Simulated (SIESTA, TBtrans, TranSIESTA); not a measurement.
# 2 W atoms in a Cr chain: electron transport

Wanted: T(E) and the current-voltage curve of 2 W atoms in a Cr chain. The current runs along the third cell vector; the first and last atoms are layers of the leads.

Main program and level: SIESTA 5.4.2, TranSIESTA 5.4.2 and TBtrans 5.4.2; LDA, numerical atomic orbitals (SZP), PseudoDojo norm-conserving files converted to PSML; Green functions with half-infinite leads, in the first sound run; inputs show where later runs differ.

**1. The structure**

The cell holds 14 atoms: 12 Cr and 2 W. Its edges and angles: a = 9.000 Å, b = 9.000 Å, c = 33.174 Å, α = 90.0°, β = 90.0°, γ = 90.0°. Regions: left electrode layer, 4 atoms (4 Cr); scattering region, 6 atoms (4 Cr and 2 W); right electrode layer, 4 atoms (4 Cr). Vacuum lies along a and b. The structure's axis is c.

Coordinates:

```cif
data_structure
_symmetry_space_group_name_H-M 'P 1'
_symmetry_Int_Tables_number 1
_cell_length_a 9.0000
_cell_length_b 9.0000
_cell_length_c 33.1740
_cell_angle_alpha 90.000
_cell_angle_beta 90.000
_cell_angle_gamma 90.000
_cell_volume 2687.09
loop_
_atom_site_label
_atom_site_type_symbol
_atom_site_fract_x
_atom_site_fract_y
_atom_site_fract_z
_atom_site_occupancy
Cr1 Cr 0.50000 0.50000 0.03617 1
Cr2 Cr 0.50000 0.50000 0.10852 1
Cr3 Cr 0.50000 0.50000 0.18086 1
Cr4 Cr 0.50000 0.50000 0.25321 1
Cr5 Cr 0.50000 0.50000 0.32556 1
Cr6 Cr 0.50000 0.50000 0.39790 1
W7 W 0.50000 0.50000 0.46609 1
W8 W 0.50000 0.50000 0.53391 1
Cr9 Cr 0.50000 0.50000 0.60210 1
Cr10 Cr 0.50000 0.50000 0.67444 1
Cr11 Cr 0.50000 0.50000 0.74679 1
Cr12 Cr 0.50000 0.50000 0.81914 1
Cr13 Cr 0.50000 0.50000 0.89148 1
Cr14 Cr 0.50000 0.50000 0.96383 1
```

**2. One principal layer of the lead**

The half-infinite leads enter through self-energies, which come from the Hamiltonian of one bulk principal layer. This run also gives the lead's Fermi level, to which the junction is matched.

Input file ELEC.fdf:

```
SystemLabel ELEC
NumberOfAtoms 4
NumberOfSpecies 2
%block ChemicalSpeciesLabel
  1 24 Cr
  2 74 W
%endblock ChemicalSpeciesLabel
LatticeConstant 1.0 Ang
%block LatticeVectors
  9.000000 0.000000 0.000000
  0.000000 9.000000 0.000000
  0.000000 0.000000 9.600000
%endblock LatticeVectors
AtomicCoordinatesFormat Ang
%block AtomicCoordinatesAndAtomicSpecies
  4.500000 4.500000 1.200000 1
  4.500000 4.500000 3.600000 1
  4.500000 4.500000 6.000000 1
  4.500000 4.500000 8.400000 1
%endblock AtomicCoordinatesAndAtomicSpecies
%block DM.InitSpin
  1 4.00
  2 4.00
  3 4.00
  4 4.00
%endblock DM.InitSpin
XC.Functional LDA
XC.Authors PW92
PAO.BasisSize SZP
PAO.EnergyShift 0.01 Ry
PAO.SplitNorm 0.15
Mesh.Cutoff 300 Ry
ElectronicTemperature 300 K
Spin polarized
MaxSCFIterations 200
SCF.MustConverge true
SCF.DM.Tolerance 0.0001
SCF.H.Tolerance 0.001 eV
SCF.Mixer.Method Pulay
SCF.Mixer.Weight 0.05
SCF.Mixer.History 10
WriteMullikenPop 1
%block kgrid.MonkhorstPack
  1 0 0 0.0
  0 1 0 0.0
  0 0 32 0.0
%endblock kgrid.MonkhorstPack
Diag.ParallelOverK true
TS.HS.Save true
TS.DE.Save true
```

Started as:

```bash
OMP_NUM_THREADS=1 mpirun -n 4 siesta ELEC.fdf > main.lead.out
```

Log:

```text
[set-up: chosen lines alone; mixer, timer, moment and ruler lines and repeats of a warning are left out throughout]
                           *  WELCOME TO SIESTA  *
reinit: Reading from file ELEC.fdf
reinit: System Label: ELEC
Semicore shell(s) with  8 electrons included in the valence for Cr
Semicore shell(s) with  8 electrons included in the valence for W
%block PAO.Basis                 # Define Basis set
# WARNING: This information might be incomplete!
Cr                    5                    # Species label, number of l-shells
 n=3   0   1                         # n, l, Nzeta
   2.614
   1.000
 n=4   0   1                         # n, l, Nzeta
   7.430
   1.000
 n=3   1   1                         # n, l, Nzeta
   2.925
   1.000
 n=4   1   1                         # n, l, Nzeta
   7.430
   1.000
 n=3   2   1                         # n, l, Nzeta
   5.180
   1.000
W                     5                    # Species label, number of l-shells
 n=5   0   1                         # n, l, Nzeta
   2.777
   1.000
 n=6   0   1                         # n, l, Nzeta
   6.641
   1.000
 n=5   1   1                         # n, l, Nzeta
   3.293
   1.000
 n=6   1   1                         # n, l, Nzeta
   6.641
   1.000
 n=5   2   1                         # n, l, Nzeta
   5.635
   1.000
%endblock PAO.Basis
siesta: System type = chain
initatomlists: Number of atoms, orbitals, and projectors:      4    52    72
redata: Spin configuration                          = collinear
redata: Mesh Cutoff                                 =   300.0000 Ry
redata: Max. number of SCF Iter                     =      200
Total number of electrons:    56.000000
siesta: k-grid: Number of k-points = 17
Attempting to read DM from file... Failed...
InitMesh: MESH = 96 x 96 x 108 = 995328
InitMesh: Mesh cutoff (required, used) =   300.000   314.456 Ry
[...]
iscf     Eharris(eV)        E_KS(eV)     FreeEng(eV)     dDmax    Ef(eV) dHmax(eV)
   scf:    1    -9442.164663    -9587.546797    -9587.577510  0.387564 -0.064194 31.053736
   scf:    2    -9670.022569    -9633.558192    -9633.589870  0.310098 -0.890248 18.435376
   scf:    3    -9665.253910    -9652.204087    -9652.216850  0.139670 -2.285670  8.194564
   scf:    4    -9656.186579    -9656.575494    -9656.597375  0.214173 -3.823681  2.484001
   scf:    5    -9656.791506    -9656.686527    -9656.705378  0.006902 -3.731322  2.087909
   scf:    6    -9657.106109    -9656.907238    -9656.914213  0.027761 -3.341895  0.630239
   scf:    7    -9656.924633    -9656.917448    -9656.923845  0.005602 -3.290703  0.347434
   scf:    8    -9656.911934    -9656.917485    -9656.923678  0.005914 -3.210942  0.222107
   scf:    9    -9656.920894    -9656.920411    -9656.926875  0.006253 -3.268149  0.038047
   scf:   10    -9656.920434    -9656.920499    -9656.926893  0.001171 -3.256556  0.034445
   scf:   11    -9656.920566    -9656.920538    -9656.926948  0.000595 -3.257578  0.013274
   scf:   12    -9656.920536    -9656.920537    -9656.926951  0.000062 -3.257955  0.010730
   scf:   13    -9656.920527    -9656.920534    -9656.926956  0.000183 -3.259560  0.000438
   scf:   14    -9656.920531    -9656.920532    -9656.926956  0.000024 -3.259716  0.000138
SCF Convergence by DM+H criterion
max |DM_out - DM_in|         :     0.0000241443
max |H_out - H_in|      (eV) :     0.0001378536
SCF cycle converged after 14 iterations
[...]
siesta: E_KS(eV) =            -9656.9205
[...]
Max    0.000000    constrained
[...]
siesta: Final energy (eV):
siesta:  Band Struct. =   -1777.872552
siesta:       Kinetic =    4296.214645
siesta:       Hartree =    7500.794768
siesta:         Edftu =       0.000000
siesta:       Eso     =       0.000000
siesta:    Ext. field =       0.000000
siesta:         Exch. =   -1312.243718
siesta:         Corr. =    -114.629794
siesta:     Bulk bias =       0.000000
siesta:   Exch.-corr. =   -1426.873513
siesta:  Ion-electron =  -19610.545404
siesta:       Ion-ion =    -416.511030
siesta:       Ekinion =       0.000000
siesta: D3 dispersion =       0.000000
siesta:         Total =   -9656.920532
siesta:         Fermi =      -3.259716
[...]
WARNING: BASIS_ENTHALPY and BASIS_HARRIS_ENTHALPY files are deprecated. They will be removed in future releases.
[...]
Mulliken Atomic Populations:
Atom #   charge [q] valence [e]      Sz [e]  Species
     1    -0.000000   14.000000    5.021014  Cr
     2    -0.000000   14.000000    5.021014  Cr
     3     0.000000   14.000000    5.021014  Cr
     4     0.000000   14.000000    5.021014  Cr
-------------------------------------------
 Total     0.000000               20.084055
[...]
Job completed
Job completed
```

The job ended after 4.2 s (4 MPI ranks of Arm Neoverse V1, shared host; peak memory 0.78 GiB).

This step gave:

- free energy: -9656.9270 eV
- Fermi energy: -3.260 eV
- orbitals: 52
- largest coupling past the next principal layer: 0 eV

SIESTA lists orbital radii in bohr. The longest on the lead's atoms, 7.43 bohr, is 3.93 Å, so two such orbitals overlap up to 7.86 Å; the nearest atoms of layers two apart are 12.00 Å apart. The projectors of the pseudopotentials let the Hamiltonian reach a little farther than the overlap.

A principal layer may touch only the next one. The stored Hamiltonian has no element past the next layer.

[end of part 1 of 5]

[Logs are printed without paths, hosts, clocks, repeated set-up lines and the standing remarks that a program may print on its own settings, such as how far it seeks lower states.]

[Hosts, paths, dates, database ids (printed as entryN), source tags and the programs' standing remarks are cut or masked in the printed files.]

[The hand estimate by Mott's formula is printed only where it lies within 25 % of the full integral.]
